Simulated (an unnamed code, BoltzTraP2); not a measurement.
# Ba2SeO (invented, CuAu-ordered zincblende type): band edges, effective masses and transport

How do electrons and holes move in Ba2SeO (invented, CuAu-ordered zincblende type)? Find the band edges, their curvature and the transport coefficients against doping.

Calculated with the unnamed code; DFT PBE, scalar-relativistic, plane waves, PAW.

**1. The structure**

It takes space group P-4m2 (No. 115, tetragonal). Conventional cell: a = 4.948 Å, b = 4.948 Å, c = 6.997 Å, α = 90.00°, β = 90.00°, γ = 90.00°. Nearest to O lie 4 Ba at 3.03 Å. Nearest to Se lie 4 Ba at 3.03 Å. Nearest to Ba lie 2 O at 3.03 Å and 2 Se at 3.03 Å. Farther neighbours and most contacts between anions are not listed.

**2. A first look on a coarse mesh**

A cheap first run: it tells metal from semiconductor and sets the mesh and the occupations of what follows.

File input.yaml:

```yaml
crystal:
  lattice:
    - [4.94797, 0.0, 0.0]
    - [0.0, 4.94797, 0.0]
    - [0.0, 0.0, 6.99749]
  atoms:
    - { symbol: O, position: [0.0, 0.0, 0.0] }
    - { symbol: Se, position: [0.5, 0.5, 0.5] }
    - { symbol: Ba, position: [0.0, 0.5, 0.25] }
    - { symbol: Ba, position: [0.5, 0.0, 0.75] }
kpoints:
  mp_grid: { grid: [4, 4, 4] }
hamiltonian:
  xc: pbe
scf:
  occupations: { method: gaussian, width: 0.1 }
output:
  forces: true
  stress: true
  eigenvalues: true
```

Command:

```console
$ dft run input.yaml --threads 2 --pin off --max-ram 5120MiB --backend cpu --events-out ev --progress --plain --runs-dir out
```

Numbers of over 12 decimals in the logs are rounded to 6 here.

The log of the run:

```text
Engine: dft, x86_64-unknown-linux-gnu
Pseudopotentials: kind: paw
Pseudopotential: O, paw, valence charge 6, recommended cutoff 420 eV (normal), O.paw
Pseudopotential: Se, paw, valence charge 16, recommended cutoff 420 eV (normal), Se.paw
Pseudopotential: Ba, paw, valence charge 10, recommended cutoff 420 eV (normal), Ba.paw
Functional definition: PBE
  parameter kappa = 0.804
  parameter beta = 0.066725
  exchange = pbe_x(kappa = kappa, mu = beta*pi^2/3)
  correlation = pbe_c(beta = beta)
Crystal: 4 atoms, lattice volume = 171.315 Å³
Basis set: ecut = 420 eV, 3347 PW (Γ), exchange–correlation on 72×72×96 points (8 copies of the dense FFT grid, shifted against one another)
Bands: 26, of which v1, the nominal top of the filled ones, is band 21 counted from 1 (20 counted from 0)
Symmetry: 8 space group operations
Space group: P-4m2 (ITA 115), of the structure as read, at distance tolerance 5.6e-5 Å
k-points: 18 of 64 (time reversal used)
Non-local potential: O, projectors of the file, l = 0: 2, l = 1: 2, l = 2: 1
Non-local potential: Se, projectors of the file, l = 0: 2, l = 1: 2, l = 2: 3, l = 3: 1
Non-local potential: Ba, projectors of the file, l = 0: 3, l = 1: 2, l = 2: 2, l = 3: 2
PAW form: soft (Blöchl's): semilocal exchange-correlation on the pseudo side does not see the compensation charge
PAW one-centre angular grid: O, 110 points (default); XC on 64 Gauss nodes
PAW one-centre angular grid: Se, 590 points (default); XC on 64 Gauss nodes
PAW one-centre angular grid: Ba, 194 points (default); XC on 64 Gauss nodes
Initial density: superposition of atomic densities (neutral atoms: chi_scale 0, normalization atom), corrected by the library's trained network
Initial wavefunctions: pseudopotential atomic-orbital guess
Functional: x = pbe(κ = 0.804, μ = 0.219515), c = pbe(β = 0.066725)
SCF iter   1: F=—  HF=-17940.246128 eV  |F-HF|=—  |Δ(HF+E_count)|=         —  Δρ=2.08e-3  dr2=2.39e-2  ethr=1.77e-3  ⟨swp⟩=11.2  Hψ=2780  notcnv=0
preconditioner: auto → Resta (q_TF=auto, 2.158 Å⁻¹)  ε∞=2.9  [insulator: Δε(μ)=1.375 eV  Ē_g=10.942 eV  σ=0.100 eV  W_gap=1.00  n_scr=28 (ndim 8)  ℏωp=15.0 eV  f_vac=0.188  D(μ)=0.00/eV (n_scr^D=0)  ε∞_Penn≈2.9]
SCF iter   2: F=—  HF=-17940.242942 eV  |F-HF|=—  |Δ(HF+E_count)|=   3.19e-3  Δρ=1.02e-3  dr2=6.11e-3  ethr=5.70e-5  ⟨swp⟩=2.1  Hψ=731  notcnv=0
SCF iter   3: F=—  HF=-17940.245076 eV  |F-HF|=—  |Δ(HF+E_count)|=   2.13e-3  Δρ=1.91e-3  dr2=7.54e-3  ethr=1.45e-5  ⟨swp⟩=2.9  Hψ=828  notcnv=0
automatic band count: iteration 3 solves 25 bands in place of 26: the levels show a gap, and the empty bands left out lie too high to hold charge; the band table lists the bands solved (type scf.n_extra_bands for more)
SCF iter   4: F=—  HF=-17940.244705 eV  |F-HF|=—  |Δ(HF+E_count)|=   3.71e-4  Δρ=6.77e-4  dr2=9.08e-4  ethr=1.45e-5  ⟨swp⟩=2.0  Hψ=702  notcnv=0
SCF iter   5: F=—  HF=-17940.245144 eV  |F-HF|=—  |Δ(HF+E_count)|=   4.39e-4  Δρ=1.61e-4  dr2=9.20e-5  ethr=2.16e-6  ⟨swp⟩=2.0  Hψ=545  notcnv=0
SCF iter   6: F=—  HF=-17940.245261 eV  |F-HF|=—  |Δ(HF+E_count)|=   1.17e-4  Δρ=5.75e-5  dr2=1.20e-5  ethr=2.19e-7  ⟨swp⟩=2.8  Hψ=788  notcnv=0
SCF iter   7: F=—  HF=-17940.245297 eV  |F-HF|=—  |Δ(HF+E_count)|=   3.62e-5  Δρ=1.45e-5  dr2=1.00e-6  ethr=2.86e-8  ⟨swp⟩=2.0  Hψ=700  notcnv=0
SCF iter   8: F=-17940.245299 eV  HF=-17940.245299 eV  |F-HF|=1.53e-7  |Δ(HF+E_count)|=   2.17e-6  Δρ=5.59e-6  dr2=9.49e-8  ethr=2.38e-10  ⟨swp⟩=6.0  Hψ=2494  notcnv=0
SCF 1 converged in 8 iterations: F = -17940.245299 eV  dr2 = 9.49e-8
  greatest PAW one-centre occupation: 1.000 electrons in one spin orbital (limit 2), on the Se atom at site 1 (counted from 0), in its partial waves of l = 2
SCF converged after 8 iterations
Free energy (F): -17940.245299 eV
Harris-Foulkes:  -17940.245299 eV  (|F-HF|=1.53e-7)
Internal energy: -17940.245299 eV  (E = F + TS)
E sigma→0 (E₀):  -17940.245299 eV
Fermi energy:    4.731914 eV
--- Per-component energies (eV) ---
  E_band       = -610.467211
  E_kinetic    = 626.058656
  E_local      = -4614.419942  (includes V_loc(G=0)·N_el)
  E_nonlocal   = -435.362123
  E_hartree    = 2081.163922
  E_xc         = -514.719640
  E_vxc        = -463.992607  (∫ρ·V_xc dr)
  E_paw        = -12518.808182  (= ΣΔE_a)
  E_vpaw       = 114.922673  (= ΣTr[D̂ρ^β])
  E_aug_tail   = 0.001702  (compensation charges beyond the density's cutoff)
  E_ewald      = -2564.159692
  E_smearing   = -0.000000  (= −TS)
  E_closure    = 0.000000  (closes the sum)
  Σ components = -17940.245299   (vs F -17940.245299, Δ=0.00e0)
--- Forces (eV/Å), atoms counted from 1 ---
  atom   1  O      0.00000000     0.00000000     0.00000000
  atom   2  Se    -0.00000000     0.00000000     0.00000000
  atom   3  Ba     0.00000000     0.00000000    -2.04388338
  atom   4  Ba     0.00000000     0.00000000     2.04388338
  max |Σ_I F_I| component: 4.44e-16 eV/Å
--- Stress (GPa, compression-positive) ---
       -2.183977       0.000000       0.000000
        0.000000      -2.183977       0.000000
        0.000000       0.000000      -2.175250
  P = ⅓ Tr σ = -2.1811 GPa (-21.811 kbar)
--- Band table (eV; the first three rows and the last of 18) ---
  k-point 0: bands = [... 17 lower, 2.4848, 3.5195, 3.8907, 3.8907, 5.4522, 6.5670, 7.4593, 8.3129]
  k-point 1: bands = [... 17 lower, 2.5030, 3.4484, 3.8506, 3.8506, 5.8871, 6.6424, 7.5157, 8.0819]
  k-point 2: bands = [... 17 lower, 2.5220, 3.3918, 3.8100, 3.8100, 6.5656, 7.1007, 7.2030, 7.2490]
  k-point 17: bands = [... 17 lower, 2.9935, 3.6991, 3.6991, 4.0038, 6.4205, 6.7668, 7.3872, 7.3872]
```

Elapsed: 3.7 s, on 2 threads of Intel Xeon Platinum 8488C (Sapphire Rapids), shared host; peak memory 0.46 GiB.

Reading the cycles: dr2 is the Hartree energy of the density residual (eV), the measure of convergence; HF is the Harris–Foulkes estimate of the energy, which meets the free energy F at convergence.

A gap read on the k-mesh alone can miss the band edges.

This step gave:

```
free energy                         : -17940.2453 eV
pressure                            : -2.181 GPa
energy per atom                     : -4485.0613 eV
volume per atom                     : 42.83 Å³
VBM k                               : -0.5, -0.5, -0.5
CBM k                               : 0, 0, 0
gap on the ground-state mesh        : 1.448 eV
direct gap on the ground-state mesh : 1.561 eV
```

Force by atom:

```csv
atom,x (eV/Å),y (eV/Å),z (eV/Å),size
O1,0.00,0.00,0.00,0.00
Se2,0.00,0.00,0.00,0.00
Ba3,0.00,0.00,-2.04,2.04
Ba4,0.00,0.00,2.04,2.04
```

The cell starts stretched (-2.2 GPa), and the mesh shows a gap of 1.45 eV.

**3. Rough relaxation**

The start is far from rest, so a rough relaxation on the coarse mesh comes first.

Edit input.yaml of step 2 so:

```diff
@@ -20 +20,6 @@
   eigenvalues: true
+relax:
+  adjacent_minimum: "off"
+  f_tol: 0.05
+  max_steps: 80
+  cell: { stress_tol: 0.5 }
```

The log of the run:

```text
[...]
Crystal: 4 atoms, lattice volume = 171.315 Å³
Basis set: ecut = 420 eV, 3347 PW (Γ), exchange–correlation on 72×72×96 points (8 copies of the dense FFT grid, shifted against one another)
Bands: 26, of which v1, the nominal top of the filled ones, is band 21 counted from 1 (20 counted from 0)
Symmetry: 8 space group operations
[...]
k-points: 18 of 64 (time reversal used)
[...]
SCF iter   1: F=—  HF=-17940.246128 eV  |F-HF|=—  |Δ(HF+E_count)|=         —  Δρ=2.08e-3  dr2=2.39e-2  ethr=1.77e-3  ⟨swp⟩=11.2  Hψ=2780  notcnv=0
[...]
SCF iter   8: F=-17940.245299 eV  HF=-17940.245299 eV  |F-HF|=1.53e-7  |Δ(HF+E_count)|=   2.18e-6  Δρ=5.58e-6  dr2=9.49e-8  ethr=2.38e-10  ⟨swp⟩=9.8  Hψ=2750  notcnv=0
SCF 1 converged in 8 iterations: F = -17940.245299 eV  dr2 = 9.49e-8
[...]
relax step   1: F+E_penalty+E_count = -17940.24529947 eV  Δ(F+E_penalty+E_count) = +0.000e0 eV  max|allowed force component| = 2.044e0 eV/Å  Δτ_max = 0.0000 Å  P = -2.181 GPa  Ω = 171.315 Å³  (8 SCF iters, dr2 threshold 1.00e-7 eV, accepted)
Crystal: 4 atoms, lattice volume = 166.781 Å³
Basis set: ecut = 420 eV, 3299 PW (Γ), exchange–correlation on 72×72×96 points (8 copies of the dense FFT grid, shifted against one another)
[...]
iter 1 solved again at ethr=5.49e-4 eV; its pass at ethr=3.10e-3 eV (dr2=2.31e-1 eV) is discarded
[...]
SCF iter   8: F=-17940.931964 eV  HF=-17940.931964 eV  |F-HF|=5.52e-8  |Δ(HF+E_count)|=   7.09e-7  Δρ=5.05e-6  dr2=5.58e-8  ethr=9.52e-10  ⟨swp⟩=10.1  Hψ=2533  notcnv=0
SCF 2 converged in 8 iterations: F = -17940.931964 eV  dr2 = 5.58e-8
relax step   2: F+E_penalty+E_count = -17940.93196359 eV  Δ(F+E_penalty+E_count) = -6.867e-1 eV  max|allowed force component| = 1.058e0 eV/Å  Δτ_max = 0.1965 Å  P = -3.039 GPa  Ω = 166.781 Å³  energy of the carried Pulay correction = +2.127e-3 eV  (8 SCF iters, dr2 threshold 4.00e-7 eV, accepted)
Crystal: 4 atoms, lattice volume = 153.660 Å³
Basis set: ecut = 420 eV, 2975 PW (Γ), exchange–correlation on 72×72×96 points (8 copies of the dense FFT grid, shifted against one another)
[...]
SCF iter   8: F=-17941.390936 eV  HF=-17941.390936 eV  |F-HF|=6.90e-8  |Δ(HF+E_count)|=   4.37e-7  Δρ=4.32e-6  dr2=4.42e-8  ethr=9.52e-10  ⟨swp⟩=10.8  Hψ=2570  notcnv=0
SCF 3 converged in 8 iterations: F = -17941.390936 eV  dr2 = 4.42e-8
relax step   3: F+E_penalty+E_count = -17941.39093554 eV  Δ(F+E_penalty+E_count) = -4.590e-1 eV  max|allowed force component| = 5.206e-2 eV/Å  Δτ_max = 0.1977 Å  P = -2.119 GPa  Ω = 153.660 Å³  energy of the carried Pulay correction = +8.616e-3 eV  (8 SCF iters, dr2 threshold 4.00e-7 eV, accepted)
[...]
relax step   4: F+E_penalty+E_count = -17941.46423339 eV  Δ(F+E_penalty+E_count) = -7.330e-2 eV  max|allowed force component| = 2.606e-1 eV/Å  Δτ_max = 0.0600 Å  P = -0.335 GPa  Ω = 143.739 Å³  energy of the carried Pulay correction = +1.388e-2 eV  (8 SCF iters, dr2 threshold 4.00e-7 eV, accepted)
[...]
relax step   5: F+E_penalty+E_count = -17941.47597189 eV  Δ(F+E_penalty+E_count) = -1.174e-2 eV  max|allowed force component| = 3.265e-2 eV/Å  Δτ_max = 0.0251 Å  P = -0.071 GPa  Ω = 142.878 Å³  energy of the carried Pulay correction = +1.435e-2 eV  (7 SCF iters, dr2 threshold 4.00e-7 eV, accepted)
Basis set: ecut = 420 eV, 2799 PW (Γ), exchange–correlation on 64×64×90 points (8 copies of the dense FFT grid, shifted against one another)
[...]
SCF iter   5: F=-17941.470537 eV  HF=-17941.470537 eV  |F-HF|=5.10e-9  |Δ(HF+E_count)|=   4.42e-8  Δρ=1.78e-6  dr2=3.42e-9  ethr=9.52e-12  ⟨swp⟩=6.9  Hψ=2174  notcnv=0
SCF 6 converged in 5 iterations: F = -17941.470537 eV  dr2 = 3.42e-9
relax step   6: F+E_penalty+E_count = -17941.47053682 eV  Δ(F+E_penalty+E_count) = +5.435e-3 eV  max|allowed force component| = 3.245e-2 eV/Å  Δτ_max = 0.0000 Å  P = -0.154 GPa  Ω = 142.878 Å³  stress off target by 2.54e-1 GPa  SCF on the basis re-selected at this cell (its energy is not comparable with the rows above)  (5 SCF iters)
basis re-selected at this cell: Δ(F+E_penalty+E_count) = +5.435e-3 eV, ΔP = -0.083 GPa vs the last step (what re-selecting the basis moved, of the pressure what is left beyond the Pulay correction that the steps carried, after the strain that the cell walked since its last selection, with what the two solves' SCF thresholds leave and, on support functions, any second-order correction that the steps lacked; it is no measure of the basis error at this ecutwfc). The dense FFT grid was sized anew with the basis: this SCF ran on 32×32×45 points, the steps before it on 36×36×48, so part of this shift can come from that change (see relax.cell in the input reference). [rest of the remark cut]
SCF converged after 5 iterations
Free energy (F): -17941.470537 eV
[...]
Internal energy: -17941.470537 eV  (E = F + TS)
E sigma→0 (E₀):  -17941.470537 eV
Fermi energy:    5.825282 eV
[...]
--- Forces (eV/Å), atoms counted from 1 ---
  atom   1  O     -0.00000000     0.00000000    -0.00000000
  atom   2  Se    -0.00000000     0.00000000    -0.00000000
  atom   3  Ba     0.00000000    -0.00000000     0.03244785
  atom   4  Ba     0.00000000    -0.00000000    -0.03244785
  max |Σ_I F_I| component: 6.25e-17 eV/Å
--- Stress (GPa, compression-positive) ---
       -0.103499      -0.000000       0.000000
       -0.000000      -0.103499       0.000000
        0.000000       0.000000      -0.254100
  P = ⅓ Tr σ = -0.1537 GPa (-1.537 kbar)
--- Band table (eV; the first three rows and the last of 18) ---
  k-point 0: bands = [... 17 lower, 3.9985, 3.9985, 4.9348, 4.9348, 6.7119, 8.1846, 9.0126, 10.0954, ... 1 higher]
  k-point 1: bands = [... 17 lower, 4.0749, 4.0749, 4.8217, 4.8217, 7.2707, 8.2881, 9.2492, 10.1754, ... 1 higher]
  k-point 2: bands = [... 17 lower, 4.1814, 4.1814, 4.6798, 4.6798, 7.9858, 8.5632, 9.1629, 9.7290, ... 1 higher]
  k-point 17: bands = [... 17 lower, 4.3177, 4.3177, 4.5014, 4.7852, 8.0488, 8.5252, 8.5252, 8.6358, ... 1 higher]
--- Relaxed structure (5 steps of the walk, 5 accepted, 1 SCFs on fresh bases) ---
  F+E_penalty+E_count = -17941.47053682 eV   max|allowed force component| = 3.245e-2 eV/Å   (the final SCF, on the basis selected at the relaxed cell)
  cell:  # Å, volume = 142.8781 Å³
    - [4.646352, 0, 0]
    - [0, 4.646352, 0.0]
    - [0, 0.0, 6.618224]
  atoms:
    - { symbol: O, position: [0, 0, 0] }
    - { symbol: Se, position: [0.5, 0.5, 0.5] }
    - { symbol: Ba, position: [0, 0.5, 0.188681] }
    - { symbol: Ba, position: [0.5, 0, 0.811319] }
```

Run time: 19 s. Hardware: 2 threads; peak memory 0.49 GiB.

Step by step:

```csv
step,energy less that of the first step (eV),largest force component (eV/Å),pressure (GPa),volume (Å³)
1,0.0000,2.0439,-2.18,171.32
2,-0.6867,1.0578,-3.04,166.78
3,-1.1456,0.0521,-2.12,153.66
4,-1.2189,0.2606,-0.34,143.74
5,-1.2307,0.0326,-0.07,142.88
6*,-1.2252,0.0324,-0.15,142.88
```

Relaxation steps marked * repeat the geometry before them on a plane-wave basis chosen anew for their cell, so energy and pressure can jump there.

The run keeps the 8 symmetry operations that it works with, so distortions that break them were not tested.

```csv
"conventional cell, symmetrised",before,after,change
a (Å),4.948,4.646,-6.1 %
b (Å),4.948,4.646,-6.1 %
c (Å),6.997,6.618,-5.4 %
volume (Å³/atom),42.83,35.72,-16.6 %
```

The atoms that moved most (Å, as changes of fractional coordinates times the final cell):

```csv
atom,dx,dy,dz,length
Ba3,0.000,0.000,-0.406,0.406
Ba4,0.000,0.000,0.406,0.406
```

The relaxed structure:

```xyz
4
Lattice="4.6464 0.0000 0.0000 0.0000 4.6464 0.0000 0.0000 0.0000 6.6182" Properties=species:S:1:pos:R:3 pbc="T T T"
O     0.0000    0.0000    0.0000
Se    2.3232    2.3232    3.3091
Ba    0.0000    2.3232    1.2487
Ba    2.3232    0.0000    5.3695
```

Numbers from this step:

```yaml
free_energy: -17941.4705 eV
pressure: -0.1537 GPa
energy_per_atom: -4485.3676 eV
volume_per_atom: 35.72 Å³
vbm_k: 0, 0, 0
gap_on_the_ground_state_mesh: 1.777 eV
direct_gap_on_the_ground_state_mesh: 1.777 eV
```

The relaxation ends with a largest force component of 0.032 eV/Å and a pressure of -0.15 GPa.

**4. Relaxing the structure**

Gaps and masses hang on the geometry, which is therefore relaxed at this level first.

File input.yaml:

```yaml
crystal:
  lattice:
    - [4.6463520653, 0.0, 0.0]
    - [0.0, 4.6463520653, 0.0]
    - [0.0, 0.0, 6.6182239669]
  atoms:
    - { symbol: O, position: [0.0, 0.0, 0.0] }
    - { symbol: Se, position: [0.5, 0.5, 0.5] }
    - { symbol: Ba, position: [0.0, 0.5, 0.1886813237] }
    - { symbol: Ba, position: [0.5, 0.0, 0.8113186763] }
kpoints:
  mp_grid: { grid: [6, 6, 4] }
hamiltonian:
  xc: pbe
scf:
  occupations: { method: gaussian, width: 0.02 }
output:
  forces: true
  stress: true
  eigenvalues: true
relax:
  adjacent_minimum: "off"
  f_tol: 0.005
  max_steps: 80
  cell: { stress_tol: 0.05 }
```

The log of the run:

```text
[...]
Crystal: 4 atoms, lattice volume = 142.878 Å³
Basis set: ecut = 420 eV, 2799 PW (Γ), exchange–correlation on 64×64×90 points (8 copies of the dense FFT grid, shifted against one another)
Bands: 26, of which v1, the nominal top of the filled ones, is band 21 counted from 1 (20 counted from 0)
Symmetry: 8 space group operations
[...]
k-points: 30 of 144 (time reversal used)
[...]
--- Relaxed structure (7 steps of the walk, 7 accepted, 1 SCFs on fresh bases) ---
[...]
cell:  # Å, volume = 142.2104 Å³
    - [4.667873, 0, 0]
    - [0.0, 4.667873, 0.0]
    - [0, 0.0, 6.526696]
  atoms:
    - { symbol: O, position: [0, 0, 0] }
    - { symbol: Se, position: [0.5, 0.5, 0.5] }
    - { symbol: Ba, position: [0, 0.5, 0.187649] }
    - { symbol: Ba, position: [0.5, 0, 0.812351] }
[key lines of the parts left out:]
SCF converged after 7 iterations
Free energy (F): -17941.472784 eV
Fermi energy:    5.866960 eV
P = ⅓ Tr σ = -0.0139 GPa (-0.139 kbar)
```

Elapsed: 31 s, on 2 threads; peak memory 0.48 GiB.

Relaxation path:

```csv
step,energy less that of the first step (eV),largest force component (eV/Å),pressure (GPa),volume (Å³)
1,0.0000,0.0285,-0.16,142.88
2,-0.0007,0.0336,0.06,142.06
3,-0.0009,0.0149,0.06,141.98
4,-0.0009,0.0029,0.01,142.21
5,-0.0010,0.0026,-0.01,142.29
6,-0.0011,0.0057,-0.02,142.29
7,-0.0012,0.0030,-0.01,142.21
8*,-0.0009,0.0029,-0.01,142.21
```

Relaxation steps marked * repeat the geometry before them on a plane-wave basis chosen anew for their cell, so energy and pressure can jump there.

The run keeps the 8 symmetry operations that it works with, so distortions that break them were not tested.

```csv
"conventional cell, symmetrised",before,after,change
a (Å),4.646,4.668,+0.5 %
b (Å),4.646,4.668,+0.5 %
c (Å),6.618,6.527,-1.4 %
volume (Å³/atom),35.72,35.55,-0.5 %
```

Final coordinates:

```xyz
4
Lattice="4.6679 0.0000 0.0000 0.0000 4.6679 0.0000 0.0000 0.0000 6.5267" Properties=species:S:1:pos:R:3 pbc="T T T"
O     0.0000    0.0000    0.0000
Se    2.3339    2.3339    3.2633
Ba    0.0000    2.3339    1.2247
Ba    2.3339    0.0000    5.3020
```

This step gave:

```yaml
free_energy: -17941.4728 eV
pressure: -0.01392 GPa
energy_per_atom: -4485.3682 eV
volume_per_atom: 35.55 Å³
gap_on_the_ground_state_mesh: 1.830 eV
direct_gap_on_the_ground_state_mesh: 1.830 eV
```

The relaxation ends with a largest force component of 0.0029 eV/Å and a pressure of -0.01 GPa.

(Part 1 of 4 ends here.)

[Launcher and loader lines and one remark on files are left out of these logs.]

[Logs are printed without paths, hosts, clocks, repeated set-up lines and the standing remarks that a program may print on its own settings, such as how far it seeks lower states.]

[Hosts, paths, dates, database ids (printed as entryN), source tags and the programs' standing remarks are cut or masked in the printed files.]
